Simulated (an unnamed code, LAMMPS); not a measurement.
# An extra electron or hole in glassy 50SiO2-43CaO-7P2O5 (mol %) (85 atoms), part 2 of 4

Aim: add and remove one electron in glassy 50SiO2-43CaO-7P2O5 (mol %) (85 atoms), with atoms held and relaxed, and read trapping energy and localisation.

unnamed code; Kohn-Sham DFT, LDA, PAW (set soft_2), plane waves.

The cell: 15 Si, 13 Ca, 4 P and 53 O. The quench rate of 30 K/ps is orders of magnitude faster than experiment. The starting topology of bonds comes from the classical model. Sampling is at Γ alone, for a cell whose shortest periodic width is 11 Å.

So far. Step 2 (Single point at the start): The r.m.s. force at the start is 1.3 eV/Å. Step 3 (Relaxation): The relaxation converged after 18 steps, 8.43 eV below its start, with a largest force component of 0.030 eV/Å.

### 4. Single point at the relaxed geometry

One more single point at the end of the walk gives the fuller output and checks the residual forces.

Input file input.yaml:

```yaml
crystal:
  lattice:
    - [10.50408, 0.0, 0.0]
    - [0.0, 10.50408, 0.0]
    - [0.0, 0.0, 10.50408]
  atoms:
    - { symbol: Si, position: [0.79235, 0.34251, 0.14478] }
    - { symbol: Si, position: [0.80033, 0.31043, 0.84415] }
    - { symbol: Si, position: [0.18672, 0.99865, 0.05933] }
    - { symbol: Si, position: [0.84514, 0.96965, 0.34883] }
    - { symbol: Si, position: [0.84777, 0.60598, 0.08017] }
    - { symbol: Si, position: [0.25991, 0.23672, 0.35719] }
    [... 73 atom lines left out ...]
    - { symbol: O, position: [0.23868, 0.28424, 0.49982] }
    - { symbol: O, position: [0.31815, 0.07986, 0.06814] }
    - { symbol: O, position: [0.39292, 0.47358, 0.07872] }
    - { symbol: O, position: [0.22505, 0.36351, 0.93555] }
    - { symbol: O, position: [0.93789, 0.53379, 0.9846] }
    - { symbol: O, position: [0.15749, 0.40559, 0.67381] }
kpoints:
  mp_grid: { grid: [1, 1, 1] }
hamiltonian:
  xc: lda
scf:
  occupations: { method: fixed }
output:
  forces: true
  stress: true
  populations: true
  dos:
    method: { smearing: { sigma: 0.1 } }
    de: 0.1
    projected: { site_lists: { Ca: [Ca], O: [O], P: [P], Si: [Si] } }
  eigenvalues: true
  write_density: true
  write_potential: true
  volumetric_format: npy
  elf: true
```

Started as:

```bash
$ dft run input.yaml --threads 4 --pin off --max-ram 8192MiB --backend cpu --events-out ev --progress --plain --runs-dir out
```

Numbers of over 12 decimals in the logs are rounded to 6 here.

Output:

```text
[...]
Crystal: 85 atoms, lattice volume = 1158.975 Å³
Basis set: ecut = 420 eV, 22743 PW (Γ)
Bands: 349, of which v1, the nominal top of the filled ones, is band 264 counted from 1 (263 counted from 0)
Symmetry: 1 space group operations
[...]
k-points: 1
[...]
SCF iter   1: F=—  HF=-64617.924554 eV  |F-HF|=—  |Δ(HF+E_count)|=         —  Δρ=1.36e-2  dr2=1.96e0  ethr=1.77e-3  ⟨swp⟩=7.0  Hψ=1360  notcnv=0  defer=82
[...]
SCF iter  10: F=-64617.361327 eV  HF=-64617.361327 eV  |F-HF|=2.36e-8  |Δ(HF+E_count)|=   4.53e-8  Δρ=1.75e-6  dr2=5.24e-8  ethr=1.89e-11  ⟨swp⟩=30.0  Hψ=4572  notcnv=0
SCF 1 converged in 10 iterations: F = -64617.361327 eV  dr2 = 5.24e-8
[...]
SCF converged after 10 iterations
Free energy (F): -64617.361327 eV
[...]
Internal energy: -64617.361327 eV  (E = F + TS)
E sigma→0 (E₀):  -64617.361327 eV
Fermi energy:    4.056377 eV
[...]
--- Forces (eV/Å), atoms counted from 1 ---
  atom   1  Si     0.01129821    -0.00635281     0.00651418
  atom   2  Si    -0.00278774     0.00929613     0.01298296
  atom   3  Si     0.00535392     0.00622456    -0.00104359
  atom   4  Si     0.00132516     0.02015089    -0.00447205
  atom   5  Si    -0.00345664    -0.00548445     0.00473429
  atom   6  Si    -0.01703973     0.00125982    -0.01710496
  atom   7  Si    -0.02462119     0.00311180    -0.00008121
  atom   8  Si     0.00697640    -0.00247570    -0.01353246
  atom   9  Si    -0.01036814    -0.01580205    -0.00990068
  atom  10  Si    -0.00354246    -0.02813486     0.00122256
  atom  11  Si    -0.00832910     0.00339903    -0.00670457
  atom  12  Si     0.00562172     0.00402905    -0.00461925
  atom  13  Si     0.00720603     0.00688942    -0.00678498
  atom  14  Si     0.00745042    -0.01650613     0.00588557
[...]
atom  84  O     -0.00716230     0.00197357    -0.00397081
  atom  85  O      0.00848354    -0.01766200    -0.00689143
  max |Σ_I F_I| component: 9.19e-5 eV/Å
--- Stress (GPa, compression-positive) ---
       -5.321221       1.552599      -0.755284
        1.552599      -1.874053       0.139482
       -0.755284       0.139482      -1.110129
  P = ⅓ Tr σ = -2.7685 GPa (-27.685 kbar)
--- Band table (eV) ---
[...]
--- Löwdin populations: 85 sites ---
  site symbol       q [e]
     0     Si      2.3710
     1     Si      2.4394
     2     Si      2.3488
[...]
84      O      6.9378
  spilling = 0.015523 (of n_electrons = 528.000000)
```

It took 34 s on 4 threads of Arm Neoverse N1, shared host; peak memory 1.3 GiB.

The run gave:

```yaml
free_energy: -64617.3613 eV
free_energy_per_atom: -760.2043 eV/atom
scf_cycles: 10
pressure: -2.768 GPa
r_m_s_force_component: 0.00832 eV/Å
longest_force: 0.04328 eV/Å
fermi_energy: 4.056 eV
spacing_of_highest_filled_and_lowest_empty_level: 3.974 eV
spilling_of_the_projection: 0.01552
```

Löwdin charges by element and coordination (they lack the spilled electrons, 0.096 e an atom on average):

| element | coordination | atoms | mean charge (e) | spread | least | most |
| --- | --- | --- | --- | --- | --- | --- |
| Ca | all | 13 | 1.74 | 0.0154 | 1.72 | 1.77 |
| Ca | 4 | 1 | 1.75 | 0 | 1.75 | 1.75 |
| Ca | 5 | 3 | 1.75 | 0.0186 | 1.73 | 1.77 |
| Ca | 6 | 9 | 1.74 | 0.0126 | 1.72 | 1.76 |
| O | all | 53 | -0.896 | 0.0963 | -1.04 | -0.750 |
| O | 2 | 18 | -0.822 | 0.0824 | -0.975 | -0.750 |
| O | 3 | 27 | -0.916 | 0.0783 | -1.02 | -0.798 |
| O | 4 | 8 | -0.992 | 0.0507 | -1.04 | -0.867 |
| P | all | 4 | 2.12 | 0.0308 | 2.08 | 2.16 |
| Si | all | 15 | 1.64 | 0.0551 | 1.56 | 1.73 |

States in the cell by windows of 1 eV, zero at the Fermi level; the larger projections on atomic orbitals stand beside the total:

| from (eV) | to (eV) | total | O p | Si p | O s |
| --- | --- | --- | --- | --- | --- |
| -18 | -17 | 19.2 | 0.5 | 1.6 | 12.7 |
| -17 | -16 | 35.2 | 0.9 | 2.7 | 25.0 |
| -16 | -15 | 10.2 | 0.2 | 1.3 | 7.4 |
| -15 | -10 | 0.0 | 0.0 | 0.0 | 0.0 |
| -10 | -9 | 6.2 | 3.9 | 0.3 | 0.5 |
| -9 | -8 | 9.9 | 6.6 | 0.7 | 0.7 |
| -8 | -7 | 12.0 | 8.4 | 1.4 | 0.7 |
| -7 | -6 | 17.1 | 12.2 | 2.2 | 1.2 |
| -6 | -5 | 15.4 | 11.3 | 1.4 | 1.1 |
| -5 | -4 | 43.9 | 34.2 | 3.1 | 2.8 |
| -4 | -3 | 44.2 | 37.9 | 2.2 | 1.6 |
| -3 | -2 | 60.7 | 55.5 | 1.4 | 0.8 |
| -2 | -1 | 60.6 | 56.7 | 1.0 | 0.4 |
| -1 | 0 | 47.4 | 45.3 | 0.5 | 0.2 |
| 0 | 1 | 0.8 | 0.8 | 0.0 | 0.0 |
| 1 | 3 | 0.0 | 0.0 | 0.0 | 0.0 |
| 3 | 4 | 1.7 | 0.0 | 0.0 | 0.3 |
| 4 | 5 | 2.9 | 0.1 | 0.1 | 0.2 |

With fixed occupations the program's Fermi level is the highest filled level; weight inside the gap is the broadening of levels at its edges.

Between -26 and -18 eV lie 119 more states.

The stored curve holds about 502 of the 528 electrons; the rest, give or take the few that broadening carries across the Fermi level, lie in deeper levels below its range.

The levels nearest the highest filled one (over half full), pooled over k-points and spins:

| level less the highest filled one (eV) | occupation |
| --- | --- |
| -0.315 | 2 |
| -0.285 | 2 |
| -0.208 | 2 |
| -0.0998 | 2 |
| -0.0401 | 2 |
| 0 | 2 |
| 3.97 | 0 |
| 5.00 | 0 |
| 5.04 | 0 |
| 5.30 | 0 |
| 5.57 | 0 |
| 5.65 | 0 |

Valence density in the bc plane at fractional x = 0.593, with atoms of Si and Ca and P and O within 0.2 Å of it. It is the smooth field of the valence electrons, not physical close to the nuclei.

Values in e/Å³, 13 rows by 16 columns, each cell a mean:
```
0.1 0.1 0.0 0.0 0.0 0.0 0.0 0.0 0.0 0.0 0.0 0.2 0.4 0.1 0.0 0.0
0.1 0.1 0.0 0.0 0.0 0.1 0.2 0.3 0.1 0.1 0.1 0.9 2.4 0.7 0.0 0.0
0.0 0.1 0.2 0.1 0.0 0.1 0.3 0.3 0.3 1.0 1.3 0.5 0.7 0.2 0.0 0.0
0.0 0.3 1.8 1.1 0.1 0.5 1.2 0.5 0.5 3.0 4.8 0.7 0.1 0.0 0.0 0.0
0.0 0.3 1.3 0.8 0.2 1.8 4.0 0.8 0.2 0.5 0.7 0.2 0.1 0.1 0.0 0.0
0.0 0.0 0.1 0.5 0.6 0.8 1.1 0.4 0.1 0.0 0.0 0.1 1.6 3.2 0.7 0.0
0.0 0.0 0.3 3.7 4.1 1.0 0.4 0.7 0.2 0.1 0.1 0.2 1.8 3.5 0.8 0.1
0.1 0.2 0.4 1.4 1.5 0.4 0.4 0.6 0.3 0.3 1.5 1.8 0.4 0.2 0.2 0.1
0.5 3.5 3.2 0.4 0.1 0.0 0.1 0.1 0.1 0.3 3.1 3.9 0.5 0.1 0.2 0.1
0.4 2.7 2.5 0.3 0.1 0.0 0.0 0.0 0.0 0.1 0.3 0.4 0.6 0.8 0.2 0.1
0.3 0.3 0.2 0.2 0.2 0.0 0.0 0.0 0.0 0.0 0.0 0.2 3.0 4.4 0.8 0.1
3.5 1.9 0.2 0.1 0.0 0.0 0.0 0.0 0.0 0.0 0.0 0.1 0.9 1.3 0.3 0.6
1.7 1.0 0.1 0.0 0.0 0.0 0.0 0.0 0.0 0.0 0.0 0.0 0.1 0.0 0.1 0.3
```
Columns run along b (10.5 Å), rows up along c (10.5 Å). Atoms in or near the plane, at fractional coordinates: Si at (0.49, 0.77), Ca at (0.11, 0.31), P at (0.38, 0.51), O at (0.68, 0.36), O at (0.63, 0.73), O at (0.24, 0.48).

ELF in the bc plane at fractional x = 0.593, with atoms of Si and Ca and P and O within 0.2 Å of it. It is the smooth field of the valence electrons, not physical close to the nuclei.

Values, 13 rows by 16 columns, each cell a mean:
```
0.17 0.17 0.07 0.10 0.15 0.03 0.06 0.06 0.03 0.01 0.02 0.17 0.32 0.14 0.02 0.09
0.22 0.15 0.04 0.02 0.02 0.10 0.31 0.28 0.15 0.18 0.11 0.58 0.84 0.56 0.04 0.10
0.20 0.08 0.12 0.08 0.02 0.09 0.28 0.22 0.24 0.69 0.64 0.33 0.49 0.32 0.02 0.12
0.02 0.36 0.76 0.61 0.12 0.51 0.62 0.42 0.42 0.74 0.67 0.69 0.11 0.01 0.00 0.01
0.02 0.32 0.69 0.48 0.18 0.74 0.70 0.60 0.19 0.55 0.67 0.36 0.12 0.22 0.07 0.02
0.03 0.02 0.17 0.44 0.41 0.43 0.58 0.34 0.06 0.04 0.06 0.11 0.72 0.83 0.53 0.03
0.02 0.03 0.53 0.74 0.65 0.50 0.17 0.49 0.25 0.08 0.19 0.16 0.66 0.81 0.48 0.03
0.05 0.23 0.29 0.64 0.70 0.39 0.41 0.60 0.33 0.29 0.70 0.68 0.33 0.17 0.19 0.18
0.32 0.82 0.79 0.25 0.11 0.05 0.12 0.26 0.11 0.45 0.72 0.71 0.52 0.07 0.28 0.21
0.26 0.76 0.72 0.23 0.31 0.14 0.01 0.01 0.01 0.19 0.51 0.41 0.36 0.42 0.12 0.04
0.40 0.31 0.10 0.33 0.56 0.25 0.02 0.01 0.01 0.01 0.03 0.24 0.82 0.84 0.45 0.14
0.75 0.77 0.28 0.08 0.12 0.05 0.01 0.01 0.01 0.01 0.03 0.09 0.50 0.63 0.22 0.61
0.75 0.70 0.26 0.05 0.09 0.03 0.00 0.00 0.00 0.01 0.06 0.05 0.02 0.02 0.10 0.60
```
Columns run along b (10.5 Å), rows up along c (10.5 Å). Atoms in or near the plane, at fractional coordinates: Si at (0.49, 0.77), Ca at (0.11, 0.31), P at (0.38, 0.51), O at (0.68, 0.36), O at (0.63, 0.73), O at (0.24, 0.48).

Filled and empty levels are parted by 3.97 eV (at Γ alone); a local or semilocal functional tends to put such gaps too low. In a disordered cell it changes from sample to sample, and tail or defect levels can set it. Mean Löwdin charges: Ca +1.74, O -0.90, P +2.12, Si +1.64 e (they miss 1.6 % of the electrons, so they add up to more than the cell's charge).

### 5. An extra electron, atoms held

The electron count changes by one with the atoms held: a vertical process, on a uniform background, with spin and a narrow Fermi–Dirac smearing. Its energy against the neutral cell hangs on the program's zero of potential.

Input file input.yaml:

```yaml
crystal:
  lattice:
    - [10.50408, 0.0, 0.0]
    - [0.0, 10.50408, 0.0]
    - [0.0, 0.0, 10.50408]
  atoms:
    [... the 85 atom lines of step 4 ...]
total_charge: -1
kpoints:
  mp_grid: { grid: [1, 1, 1] }
hamiltonian:
  xc: lda
scf:
  occupations: { method: fermi_dirac, width: 0.01 }
  lower_state_search: "off"
output:
  forces: true
  stress: true
  populations: true
  dos:
    method: { smearing: { sigma: 0.08 } }
    de: 0.1
    projected: { site_lists: { Ca: [Ca], O: [O], P: [P], Si: [Si] } }
  eigenvalues: true
  write_density: true
  write_potential: true
  volumetric_format: npy
magnetization:
  spin_polarized: true
  initial_magnetization: 1
```

Output:

```text
[...]
Crystal: 85 atoms, lattice volume = 1158.975 Å³
Basis set: ecut = 420 eV, 22743 PW (Γ)
Bands: 350, of which v1, the nominal top of the filled ones, is band 265 counted from 1 (264 counted from 0)
Symmetry: 1 space group operations
[...]
k-points: 1
[...]
Starting moments: Σ|m| = 1 μB on 85 of 85 sites
[...]
SCF iter   1: F=—  HF=-64669.998442 eV  |F-HF|=—  |Δ(HF+E_count)|=         —  Δρ=4.21e-2 (↑4.21e-2 ↓4.14e-2)  dr2=1.73e2  dr2_m=7.96e-2  M=1.000 μB ∫|m|=1.047 μB  β_m=1.00  ethr=3.10e-3  ⟨swp⟩=11.0  Hψ=4234  notcnv=0  defer=82
[...]
spin=Collinear: Resta preconditioning applied to the charge; magnetization (m = ρ↑ − ρ↓) channel mixes plain (no charge-response kernel on spin).
SCF iter   2: F=—  HF=-64638.216771 eV  |F-HF|=—  |Δ(HF+E_count)|=         —  Δρ=2.72e-2 (↑2.68e-2 ↓2.72e-2)  dr2=7.99e1  dr2_m=3.94e-2  M=0.999 μB ∫|m|=1.092 μB  β_m=0.30  ethr=3.10e-3  ⟨swp⟩=3.5  Hψ=1365  notcnv=0  defer=151
[...]
SCF iter   8: F=—  HF=-64609.343681 eV  |F-HF|=—  |Δ(HF+E_count)|=   2.88e-3  Δρ=5.39e-4 (↑5.16e-4 ↓5.39e-4)  dr2=9.43e-3  dr2_m=1.48e-3  M=0.996 μB ∫|m|=1.020 μB  β_m=0.30  ethr=8.19e-6  ⟨swp⟩=4.5  Hψ=1178  notcnv=0  defer=161
[...]
spin-set hold released at iteration 8 (site moments contracting): the magnetisation degrees of freedom join the quasi-Newton model from the next iteration; the mixer history was flushed
SCF iter   9: F=—  HF=-64609.344622 eV  |F-HF|=—  |Δ(HF+E_count)|=   9.41e-4  Δρ=3.72e-4 (↑3.63e-4 ↓3.72e-4)  dr2=5.85e-3  dr2_m=7.54e-4  M=0.996 μB ∫|m|=1.023 μB  β_m=0.65  ethr=1.78e-6  ⟨swp⟩=2.0  Hψ=546  notcnv=0  defer=161
SCF iter  10: F=—  HF=-64609.346484 eV  |F-HF|=—  |Δ(HF+E_count)|=   1.86e-3  Δρ=1.35e-4 (↑1.35e-4 ↓1.30e-4)  dr2=1.34e-3  dr2_m=5.93e-6  M=0.998 μB ∫|m|=1.030 μB  β_m=0.66  ethr=1.11e-6  ⟨swp⟩=4.0  Hψ=902  notcnv=0  defer=161
[...]
SCF iter  15: F=—  HF=-64609.348391 eV  |F-HF|=—  |Δ(HF+E_count)|=   1.76e-7  Δρ=2.28e-6 (↑2.23e-6 ↓2.28e-6)  dr2=3.29e-7  dr2_m=2.53e-9  M=0.998 μB ∫|m|=1.031 μB  β_m=0.80  ethr=3.53e-10  ⟨swp⟩=2.0  Hψ=1051  notcnv=0  defer=161
SCF iter  16: F=-64609.348391 eV  HF=-64609.348391 eV  |F-HF|=8.00e-9  |Δ(HF+E_count)|=   1.57e-8  Δρ=8.59e-7 (↑8.59e-7 ↓7.98e-7)  dr2=5.05e-8  dr2_m=5.25e-10  M=0.998 μB ∫|m|=1.031 μB  ethr=1.89e-11  ⟨swp⟩=31.5  Hψ=8342  notcnv=0
SCF 1 converged in 16 iterations: F = -64609.348391 eV  dr2 = 5.05e-8
[...]
SCF converged after 16 iterations
Magnetization: 0.9981 μB (264.9990 up, 264.0010 down)
Absolute magnetization: 1.0339 μB (∫|ρ↑−ρ↓|, with the PAW one-centre terms)
[...]
Per-site moments (μB) at R_I (Å): [(0.000959709, 0.645606), (0.00115777, 0.659423), (0.000834745, 0.655620), (0.00124587, 0.661431), (0.000965142, 0.649458), [...]
Free energy (F): -64609.348391 eV
[...]
Internal energy: -64609.348238 eV  (E = F + TS)
E sigma→0 (E₀):  -64609.348315 eV
Entropy (-TS):   -0.000152 eV (-0.002 meV/atom)
Fermi energy:    8.075940 eV
[...]
Σ components = -64609.348391   (vs F -64609.348391, Δ=0.00e0)
--- Forces (eV/Å), atoms counted from 1 ---
  atom   1  Si    -0.05384008    -0.06667320    -0.05194397
  atom   2  Si    -0.09340586    -0.24536147    -0.13275196
  atom   3  Si    -0.06420714     0.08855122    -0.07774664
  atom   4  Si    -0.11676615    -0.01717522     0.03791645
[...]
atom  85  O      0.01435672     0.00548409    -0.00997311
  max |Σ_I F_I| component: 1.25e-4 eV/Å
--- Stress (GPa, compression-positive) ---
       -5.193695       1.453280      -0.753879
        1.453280      -1.824681       0.121482
       -0.753879       0.121482      -1.189067
  P = ⅓ Tr σ = -2.7358 GPa (-27.358 kbar)
--- Band table (eV) ---
[...]
--- Löwdin populations: 85 sites ---
  site symbol       q [e]    m [muB]
     0     Si      2.3800     0.0058
     1     Si      2.4488     0.0078
     2     Si      2.3584     0.0073
[...]
84      O      6.9413     0.0021
  spilling = 0.015708 (of n_electrons = 529.000000)
```

Run time: 83 s. Hardware: 4 threads; peak memory 2.2 GiB.

An extra electron, atoms held: the energy stands 8.01 eV above that of the reference, with a moment of 1.00 μB.

The levels nearest the highest filled one (over half full), pooled over k-points and spins:

| level less the highest filled one (eV) | occupation |
| --- | --- |
| -4.01 | 1 |
| -3.88 | 1 |
| -3.87 | 1 |
| 0 | 0.999 |
| 0.139 | 0.001 |
| 1.02 | 0 |
| 1.11 | 0 |
| 1.21 | 0 |

Spin density in the bc plane at fractional x = 0.593, with atoms of Si and Ca and P and O within 0.2 Å of it.

Ten even steps from '0' (-0.16 × 1e-2 e/Å³) to '9' (1.07 × 1e-2 e/Å³), each cell a mean:
```
222222111111111222232211134443
332222211111112223333212224554
332222221111112233334226326665
432222222111112333222124247875
543211122111111221111111368876
653211112111111111462113579987
764223211111111111232124689998
876314211112311111000124689998
776411111113311111111223579998
655421111111111111112222235676
443321111111111112222211431344
333211122111111112222211352123
222211242112111111111122211122
222211121122211111111111221122
222111111122111111113311111112
111121111112111111112311111111
112221111111111111111111111111
112211111111111111111111111111
111111111111111111111111111111
111111111111111111222112211111
111111111111111111222111211111
341111111111111111222211122211
352111111111111112222222223221
111111111111111122222222233332
```
Columns run along b (10.5 Å), rows up along c (10.5 Å). Atoms in or near the plane, at fractional coordinates: Si at (0.49, 0.77), Ca at (0.11, 0.31), P at (0.38, 0.51), O at (0.68, 0.36), O at (0.63, 0.73), O at (0.24, 0.48).

### 6. An extra electron, atoms relaxed

The atoms now respond to the charge; the energy gained comes from screening by the atoms, from trapping if the charge localises, and from any strain left in the reference.

input.yaml, the sections that differ from step 5:

```yaml
output:
  forces: true
relax:
  f_tol: 0.05
  max_steps: 90
# crystal, total_charge, kpoints, hamiltonian, scf, magnetization: as in step 5
```

Output:

```text
[...]
Crystal: 85 atoms, lattice volume = 1158.975 Å³
Basis set: ecut = 420 eV, 22743 PW (Γ)
Bands: 350, of which v1, the nominal top of the filled ones, is band 265 counted from 1 (264 counted from 0)
Symmetry: 1 space group operations
[...]
k-points: 1
[...]
Starting moments: Σ|m| = 1 μB on 85 of 85 sites
[...]
SCF iter   1: F=—  HF=-64669.998447 eV  |F-HF|=—  |Δ(HF+E_count)|=         —  Δρ=4.21e-2 (↑4.21e-2 ↓4.14e-2)  dr2=1.73e2  dr2_m=7.96e-2  M=1.000 μB ∫|m|=1.047 μB  β_m=1.00  ethr=3.10e-3  ⟨swp⟩=11.0  Hψ=4234  notcnv=0  defer=82
[...]
SCF iter   2: F=—  HF=-64638.216760 eV  |F-HF|=—  |Δ(HF+E_count)|=         —  Δρ=2.72e-2 (↑2.68e-2 ↓2.72e-2)  dr2=7.99e1  dr2_m=3.94e-2  M=0.999 μB ∫|m|=1.092 μB  β_m=0.30  ethr=3.10e-3  ⟨swp⟩=3.5  Hψ=1365  notcnv=0  defer=151
[...]
SCF iter   8: F=—  HF=-64609.345514 eV  |F-HF|=—  |Δ(HF+E_count)|=   1.04e-3  Δρ=5.39e-4 (↑5.15e-4 ↓5.39e-4)  dr2=9.42e-3  dr2_m=1.48e-3  M=0.996 μB ∫|m|=1.020 μB  β_m=0.30  ethr=8.19e-6  ⟨swp⟩=4.0  Hψ=1252  notcnv=0  defer=161
[...]
SCF iter  13: F=-64609.348389 eV  HF=-64609.348390 eV  |F-HF|=5.41e-7  |Δ(HF+E_count)|=   8.48e-6  Δρ=8.32e-6 (↑6.73e-6 ↓8.32e-6)  dr2=4.26e-6  dr2_m=1.46e-7  M=0.998 μB ∫|m|=1.031 μB  ethr=1.18e-8  ⟨swp⟩=4.0  Hψ=1743  notcnv=0
SCF 1 converged in 13 iterations: F = -64609.348389 eV  dr2 = 4.26e-6
[...]
relax step   1: F+E_penalty+E_count = -64609.34838946 eV  Δ(F+E_penalty+E_count) = +0.000e0 eV  max|allowed force component| = 3.229e-1 eV/Å  Δτ_max = 0.0000 Å  (13 SCF iters, dr2 threshold 6.25e-5 eV, accepted)
[... from here on, the SCF cycles and remarks between the steps are left out ...]
relax step   2: F+E_penalty+E_count = -64609.42599023 eV  Δ(F+E_penalty+E_count) = -7.760e-2 eV  max|allowed force component| = 2.762e-1 eV/Å  Δτ_max = 0.0645 Å  (7 SCF iters, dr2 threshold 6.52e-6 eV, accepted)
relax step   3: F+E_penalty+E_count = -64609.45016583 eV  Δ(F+E_penalty+E_count) = -2.418e-2 eV  max|allowed force component| = 2.317e-1 eV/Å  Δτ_max = 0.0584 Å  (7 SCF iters, dr2 threshold 4.77e-6 eV, accepted)
relax step   4: F+E_penalty+E_count = -64609.44122450 eV  Δ(F+E_penalty+E_count) = +8.941e-3 eV  max|allowed force component| = 2.522e-1 eV/Å  Δτ_max = 0.2000 Å  (7 SCF iters, dr2 threshold 3.78e-5 eV, rejected (line search))
relax step   5: F+E_penalty+E_count = -64609.47419532 eV  Δ(F+E_penalty+E_count) = -2.403e-2 eV  max|allowed force component| = 8.662e-2 eV/Å  Δτ_max = 0.0974 Å  (9 SCF iters, accepted)
relax step   6: F+E_penalty+E_count = -64609.48171166 eV  Δ(F+E_penalty+E_count) = -7.516e-3 eV  max|allowed force component| = 5.033e-2 eV/Å  Δτ_max = 0.1000 Å  (9 SCF iters, accepted)
relax step   7: F+E_penalty+E_count = -64609.48441404 eV  Δ(F+E_penalty+E_count) = -2.702e-3 eV  max|allowed force component| = 5.218e-2 eV/Å  Δτ_max = 0.0721 Å  (8 SCF iters, accepted)
relax step   8: F+E_penalty+E_count = -64609.48582172 eV  Δ(F+E_penalty+E_count) = -1.408e-3 eV  max|allowed force component| = 3.577e-2 eV/Å  Δτ_max = 0.0258 Å  (7 SCF iters, accepted)
SCF converged after 7 iterations
Magnetization: 1.0000 μB (265.0000 up, 264.0000 down)
Absolute magnetization: 1.0341 μB (∫|ρ↑−ρ↓|, with the PAW one-centre terms)
[...]
Per-site moments (μB) at R_I (Å): [(0.000506371, 0.645167), (0.0011705, 0.661014), (0.000435073, 0.655139), (0.00107727, 0.661571), (0.000536647, 0.649395), [...]
Free energy (F): -64609.485822 eV
[...]
Internal energy: -64609.485822 eV  (E = F + TS)
E sigma→0 (E₀):  -64609.485822 eV
Entropy (-TS):   -0.000000 eV (-0.000 meV/atom)
Fermi energy:    7.852689 eV
[...]
Σ components = -64609.485822   (vs F -64609.485822, Δ=0.00e0)
--- Forces (eV/Å), atoms counted from 1 ---
  atom   1  Si    -0.00242783     0.00740391     0.01188754
  atom   2  Si    -0.00602307     0.01445156     0.01858017
  atom   3  Si     0.00822998     0.02431596     0.00248292
  atom   4  Si    -0.01469871     0.01763598    -0.00558831
[...]
atom  85  O      0.01286849    -0.00054082    -0.00392784
  max |Σ_I F_I| component: 2.31e-4 eV/Å
--- Relaxed structure (8 steps of the walk, 7 accepted, 0 SCFs on fresh bases) ---
  F+E_penalty+E_count = -64609.48582172 eV   max|allowed force component| = 3.577e-2 eV/Å
  atoms:
    - { symbol: Si, position: [0.792672, 0.340889, 0.144304] }
    - { symbol: Si, position: [0.800844, 0.318445, 0.841433] }
    - { symbol: Si, position: [0.183600, 1.000184, 0.059735] }
    - { symbol: Si, position: [0.843929, 0.968395, 0.344800] }
[...]
- { symbol: O, position: [0.159278, 0.405872, 0.672597] }
```

Wall time 4.2 min (4 threads); peak memory 2.2 GiB.

The relaxation converged after 8 steps, 0.137 eV below its start, with a largest force component of 0.036 eV/Å.

An extra electron, atoms relaxed: the energy stands 7.88 eV above that of the reference, with a moment of 1.00 μB.

(Part 2 of 4 ends here.)

[Logs are printed without paths, hosts, clocks, repeated set-up lines and the standing remarks that a program may print on its own settings, such as how far it seeks lower states.]

[Hosts, paths, dates, database ids (printed as entryN), source tags and the programs' standing remarks are cut or masked in the printed files.]
